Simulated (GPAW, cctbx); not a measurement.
# By hand: from a DFT structure factor to an extinction distance in CsSnI3

CsSnI3, Pm-3m (no. 221), a = 6.2334 Å, b = 6.2334 Å, c = 6.2334 Å, α = 90.00°, β = 90.00°, γ = 90.00°.

| atom | mult. | x | y | z |
| --- | --- | --- | --- | --- |
| Cs1 | 1 | 0 | 0 | 0 |
| I1 | 3 | 0 | 1/2 | 1/2 |
| Sn1 | 1 | 1/2 | 1/2 | 1/2 |

The structure was built from the perovskite structure type, with a starting volume within about 10 % of a database entry's, and then relaxed; it need not be the stable form.

A DFT run (GPAW, PBE, 450 eV, 3×3×3 k-points, Fermi–Dirac width 0.05 eV) gives the static X-ray structure factor of 011 as 46.845 e for the conventional cell; superposed free atoms give 47.079 e. **Problem.** Find the Fourier component V of the crystal potential and the two-beam extinction distance at 120 kV in both cases.

## Step 1: Geometry

The cell volume is Ω = 242.20 Å³ and d(011) = 4.4077 Å, so g = 1/d = 0.2269 Å⁻¹.

## Step 2: The nuclei

Electrons feel nuclei as well as electrons, so the nuclear charges are summed with the same phases.

Phase sums Σ exp(2πi h·x), turned so that the total is real and positive: Cs +1.000, I -1.000, Sn +1.000. Then F_Z = 55 × (+1.000) + 53 × (-1.000) + 50 × (+1.000) = 52.00 e. The electron term has the same sign for this reflection.

## Step 3: Mott–Bethe

Poisson's equation, term by term, gives V = (e/4πε₀)(F_Z − F)/(πΩg²), with e/4πε₀ = 14.3996 V Å.

The prefactor is 14.3996 × 4.4077²/(π × 242.20) = 0.36767 V per electron. Free atoms: (52.00 − 47.079) × 0.36767 = 1.809 V. Crystal: (52.00 − 46.845) × 0.36767 = 1.895 V. F changes by -0.50 % and V by +4.8 %: the same 0.23 e is measured against F_Z − F = 4.9 e in place of F = 47.1 e.

## Step 4: Extinction distance

In the two-beam case ξ = 1/(λU) with U = 2γm₀eV/h², that is ξ = 150.41 V Å²/(γλV).

At 120 kV, λ = 0.03349 Å and γ = 1.2348. Free atoms: ξ = 2010 Å. Crystal: ξ = 1919 Å. The thickness fringes go as sin²(πt/ξ), so the two patterns slip by a quarter of a period when t|1/ξ₁ − 1/ξ₀| = 1/4, at t ≈ 1057 nm, thicker than usual samples. Thermal motion, absorption and many-beam coupling, left out here, change a real pattern.

## Step 5: Answer

V(011) is 1.90 V against 1.81 V, and ξ is 1919 against 2010 Å. Limits: static atoms, two beams.

What the underlying runs cost (CsSnI3), on shared hosts:

| program | run | level | atoms | k-mesh | cutoff | hardware | wall time |
| --- | --- | --- | --- | --- | --- | --- | --- |
| GPAW | relaxation | PBE | 5 | 3×3×3 | 570 eV | 4 MPI ranks of Arm Neoverse V1 | 22 s |
| GPAW | SCF and density | PBE | 5 | 3×3×3 | 450 eV | 4 MPI ranks of Arm Neoverse V1 | 8.2 s |
| cctbx | structure factors | – | – | – | – | 1 thread of Arm Neoverse V1 | 0.35 s |

Each time is that of one step. Some steps read the files of earlier runs, which need not all be listed here.
